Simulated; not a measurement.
## Collinear magnetic orders of 1 ML Cr on Nb(110), 2 substrate layers

Wanted: the moments of 1 ML Cr on Nb(110), 2 substrate layers and the energy of each order that was tried.

Main program and level: unnamed code; PBE; plane-wave spin-polarised DFT, collinear, PAW, relaxation of atoms; PAW set soft_1.

Most raw output is cut from this account.

### Step 1. The structure

The cell holds 3 atoms: 2 Nb and 1 Cr. Cell: a = 2.882 Å, b = 2.882 Å, c = 18.506 Å, α = 90.0°, β = 90.0°, γ = 109.5°. pseudomorphic film on a typed substrate lattice, hard-sphere layer spacings, unrelaxed, 14 A of vacuum. Vacuum lies along c.

Coordinates:

```cif
data_structure
_symmetry_space_group_name_H-M 'P 1'
_symmetry_Int_Tables_number 1
_cell_length_a 2.8820
_cell_length_b 2.8820
_cell_length_c 18.5061
_cell_angle_alpha 90.000
_cell_angle_beta 90.000
_cell_angle_gamma 109.471
_cell_volume 144.92
loop_
_atom_site_label
_atom_site_type_symbol
_atom_site_fract_x
_atom_site_fract_y
_atom_site_fract_z
_atom_site_occupancy
Nb1 Nb 0.00000 0.00000 0.37825 1
Nb2 Nb 0.50000 0.50000 0.50541 1
Cr3 Cr 0.00000 0.00000 0.62175 1
```

### Step 2. A first, coarse relaxation

The free atoms are relaxed at fixed cell.

input.yaml reads:

```yaml
crystal:
  lattice:
    - [1.66395, -2.353181, 0.0]
    - [1.66395, 2.353181, 0.0]
    - [0.0, 0.0, 18.506141]
  atoms:
    - { symbol: Nb, position: [0.0, 0.0, 0.378253] }
    - { symbol: Nb, position: [0.5, 0.5, 0.50541] }
    - { symbol: Cr, position: [0.0, 0.0, 0.621747], spin: 2.5 }
magnetization:
  spin_polarized: true
kpoints:
  mp_grid: { grid: [8, 8, 1] }
hamiltonian:
  xc: pbe
  pseudopotentials: { kind: paw, paw: { folder: soft_1 } }
scf:
  occupations: { method: fermi_dirac, width: 0.15 }
  lower_state_search: "off"
relax:
  adjacent_minimum: "off"
  f_tol: 0.05
  max_steps: 40
```

The run is started by

```
> dft run input.yaml --threads 4 --pin off --max-ram 8192MiB --backend cpu --events-out ev --progress --plain --runs-dir out
```

Run time: 15 s. Hardware: 4 threads of Arm Neoverse V1, shared host; peak memory 0.47 GiB.

The steps of the relaxation:

| step | energy less that of the first step (eV) | largest force component (eV/Å) |
| --- | --- | --- |
| 1 | 0.0000 | 0.4964 |
| 2 | -0.0107 | 0.6930 |
| 3 | -0.0535 | 0.0673 |
| 4 | -0.0540 | 0.0152 |

The run keeps the 4 symmetry operations that it works with, so distortions that break them were not tested.

The atoms that moved most (Å):

```csv
atom,dx,dy,dz,length
Cr3,0.000,0.000,-0.104,0.104
Nb1,0.000,0.000,0.103,0.103
```

Final coordinates:

```cif
data_structure
_symmetry_space_group_name_H-M 'P 1'
_symmetry_Int_Tables_number 1
_cell_length_a 2.8820
_cell_length_b 2.8820
_cell_length_c 18.5061
_cell_angle_alpha 90.000
_cell_angle_beta 90.000
_cell_angle_gamma 109.471
_cell_volume 144.92
loop_
_atom_site_label
_atom_site_type_symbol
_atom_site_fract_x
_atom_site_fract_y
_atom_site_fract_z
_atom_site_occupancy
Nb1 Nb 0.00000 0.00000 0.38380 1
Nb2 Nb 0.50000 0.50000 0.50550 1
Cr3 Cr 0.00000 0.00000 0.61611 1
```

The relaxation ends 18 meV an atom lower, with a largest force component of 0.015 eV/Å.

### Step 3. Relaxation

Starting from the last geometry, the atoms are relaxed further.

input.yaml, the sections that differ from step 2:

```yaml
crystal:
  lattice:
    - [1.66395, -2.353181, 0.0]
    - [1.66395, 2.353181, 0.0]
    - [0.0, 0.0, 18.506141]
  atoms:
    - { symbol: Nb, position: [0.0, 0.0, 0.38379849] }
    - { symbol: Nb, position: [0.5, 0.5, 0.50549827] }
    - { symbol: Cr, position: [0.0, 0.0, 0.61611324], spin: 2.5 }
kpoints:
  mp_grid: { grid: [12, 12, 1] }
relax:
  adjacent_minimum: "off"
  f_tol: 0.01
  max_steps: 60
# magnetization, hamiltonian, scf: as in step 2
```

Elapsed: 27 s, on 4 threads; peak memory 0.62 GiB; 1.7 min of CPU time.

No atom moved by 0.005 Å in the relaxation.

### Step 4. Start 1: ferro +

The density is converged from the given moments; the state reached depends on that start.

All moments start parallel, the simplest order.

input.yaml, the sections that differ from step 3:

```yaml
crystal:
  lattice:
    - [1.66395, -2.353181, 0.0]
    - [1.66395, 2.353181, 0.0]
    - [0.0, 0.0, 18.506141]
  atoms:
    - { symbol: Nb, position: [0.0, 0.0, 0.38389335] }
    - { symbol: Nb, position: [0.5, 0.5, 0.50553559] }
    - { symbol: Cr, position: [0.0, 0.0, 0.61598106], spin: 2.5 }
checkpoint:
  write: ground.run
  compress: false
  write_wavefunctions: false
  write_every: 100000
# magnetization, kpoints, hamiltonian, scf: as in step 3
# relax: removed
```

Elapsed: 17 s, on 4 threads; peak memory 0.58 GiB; 66 s of CPU time.

Site moment by atom:

```csv
atom,site moment (μB)
Nb1,0.05
Nb2,-0.23
Cr3,2.88
```

The run ends ferromagnetic, with moments up to 2.88 μB.

### Step 5. Order 2, typed as antiferro q=(1/2,1/2,0) +−

Wavevectors q are in fractions of the reciprocal vectors of the first cell as typed.

Opposed moments come next; the k mesh has the same density, so that energies compare.

The cell is doubled to 6 atoms to hold this order.

input.yaml, the sections that differ from step 4:

```yaml
crystal:
  lattice:
    - [3.3279, -4.706362, 0.0]
    - [3.3279, 0.0, 0.0]
    - [0.0, 0.0, 18.506141]
  atoms:
    - { symbol: Nb, position: [0.0, 0.0, 0.38389335] }
    - { symbol: Nb, position: [0.5, 0.0, 0.38389335] }
    - { symbol: Nb, position: [0.0, 0.5, 0.50553559] }
    - { symbol: Nb, position: [0.5, 0.5, 0.50553559] }
    - { symbol: Cr, position: [0.0, 0.0, 0.61598106], spin: 2.5 }
    - { symbol: Cr, position: [0.5, 0.0, 0.61598106], spin: -2.5 }
kpoints:
  mp_grid: { grid: [6, 12, 1] }
output:
  write_density: true
  write_potential: true
  elf: true
  volumetric_format: npy
# magnetization, hamiltonian, scf, checkpoint: as in step 4
```

It took 24 s on 4 threads; peak memory 1.1 GiB; 92 s of CPU time.

Site moment by atom:

```csv
atom,site moment (μB)
Nb1,-0.02
Nb2,0.02
Nb3,-0.20
Nb4,0.20
Cr5,2.88
Cr6,-2.88
```

The run ends antiferromagnetic, with moments up to 2.88 μB, 66.4 meV an atom below the first run in free energy.

### Step 6. Order 3, typed as antiferro q=(0,1/2,0) +−

A self-consistent run from these starting moments shows which magnetic state they lead to.

This order needs a doubled cell of 6 atoms.

This run holds the same structure in another cell (a 5.764 → 2.882 Å, b 3.328 → 5.764 Å, γ 54.7 → 109.5°).

input.yaml, the sections that differ from step 5:

```yaml
crystal:
  lattice:
    - [1.66395, -2.353181, 0.0]
    - [3.3279, 4.706362, 0.0]
    - [0.0, 0.0, 18.506141]
  atoms:
    - { symbol: Nb, position: [0.0, 0.0, 0.38389335] }
    - { symbol: Nb, position: [0.0, 0.5, 0.38389335] }
    - { symbol: Nb, position: [0.5, 0.25, 0.50553559] }
    - { symbol: Nb, position: [0.5, 0.75, 0.50553559] }
    - { symbol: Cr, position: [0.0, 0.0, 0.61598106], spin: 2.5 }
    - { symbol: Cr, position: [0.0, 0.5, 0.61598106], spin: -2.5 }
kpoints:
  mp_grid: { grid: [12, 6, 1] }
# magnetization, hamiltonian, scf, checkpoint: as in step 5
# output: removed
```

Run time: 25 s. Hardware: 4 threads; peak memory 1 GiB.

Site moment by atom:

```
atom  site moment (μB)
 Nb1              0.04
 Nb2             -0.04
 Nb3              0.00
 Nb4              0.00
 Cr5              2.95
 Cr6             -2.95
```

The run ends antiferromagnetic, with moments up to 2.95 μB, 46.5 meV an atom below the first run in free energy.

### Step 7. Energies of the orders

Lowest of the starts tried; no proof of the ground state. Ranking, by row:

```csv
typed order,final state,order kept,energy over the lowest (meV an atom),energy (meV a magnetic atom),largest moment (μB),net moment (μB a cell),atoms
"antiferro q=(1/2,1/2,0) +-",antiferromagnetic,yes,0,0,2.878,0,6
"antiferro q=(0,1/2,0) +-",antiferromagnetic,yes,19.98,59.94,2.951,0,6
ferro +,ferromagnetic,yes,66.45,199.3,2.877,3.125,3
```

### Step 8. Against a Heisenberg model

Couplings from a run on the lowest state (constrained moments), for some of the shells:

```
 pair  distance (Å)  mean J (meV)  range within the shell (meV)
Cr–Cr          2.88         -22.5                             0
Cr–Cr          3.33         -9.80                             0
Cr–Cr          4.71         -7.60                             0
Cr–Cr          5.52        -0.667                             0
Cr–Cr          5.76        -0.290                             0
Cr–Cr          6.66         0.976                             0
Cr–Cr          7.25       -0.0569                             0
```

With E = −Σ J e·e over ordered pairs, summed pair by pair out to 8.15 Å, the orders cost (meV a magnetic atom):

| typed order | self-consistent | from the couplings |
| --- | --- | --- |
| antiferro q=(1/2,1/2,0) +- | 0.0 | 0.0 |
| antiferro q=(0,1/2,0) +- | 59.9 | 26.2 |
| ferro + | 199.3 | 185.5 |

### Step 9. Results

```yaml
lowest_state_found: antiferromagnetic (typed antiferro q=(1/2,1/2,0) +−)
largest_site_moment_in_that_state: 2.88 μB
net_moment_a_cell_in_that_state: 0 μB
next_state: antiferromagnetic, 59.9 meV a magnetic atom higher
```

Of the runs that finished, the antiferromagnetic state from the start «antiferro q=(1/2,1/2,0) +−» lies lowest, with moments up to 2.88 μB, 60 meV a magnetic atom below the next, another antiferromagnetic state. The moments on Cr change by no more than 3 % between the orders, so they keep their size. The couplings rank the orders as the self-consistent runs do; the largest miss is 33.8 meV, on an order at 59.9 meV.

What this leaves open: Only free energies at a smearing of 0.15 eV are compared; with states at the Fermi level the differences shift at zero width. Only the starts of this study were tried; further patterns, canted and longer-period orders are not in the ranking. The program's own search for lower states was off in the run that this rests on.

[Logs and program files are shortened in this print: banners, set-up blocks, solver, clock and traceback lines can be left out without a mark of their own.]

[Logs are printed without paths, hosts, clocks, repeated set-up lines and the standing remarks that a program may print on its own settings, such as how far it seeks lower states.]

[Hosts, paths, dates, database ids (printed as entryN), source tags and the programs' standing remarks are cut or masked in the printed files.]

[Where a cell is said to come from a database of computed structures, the database is the Materials Project.]
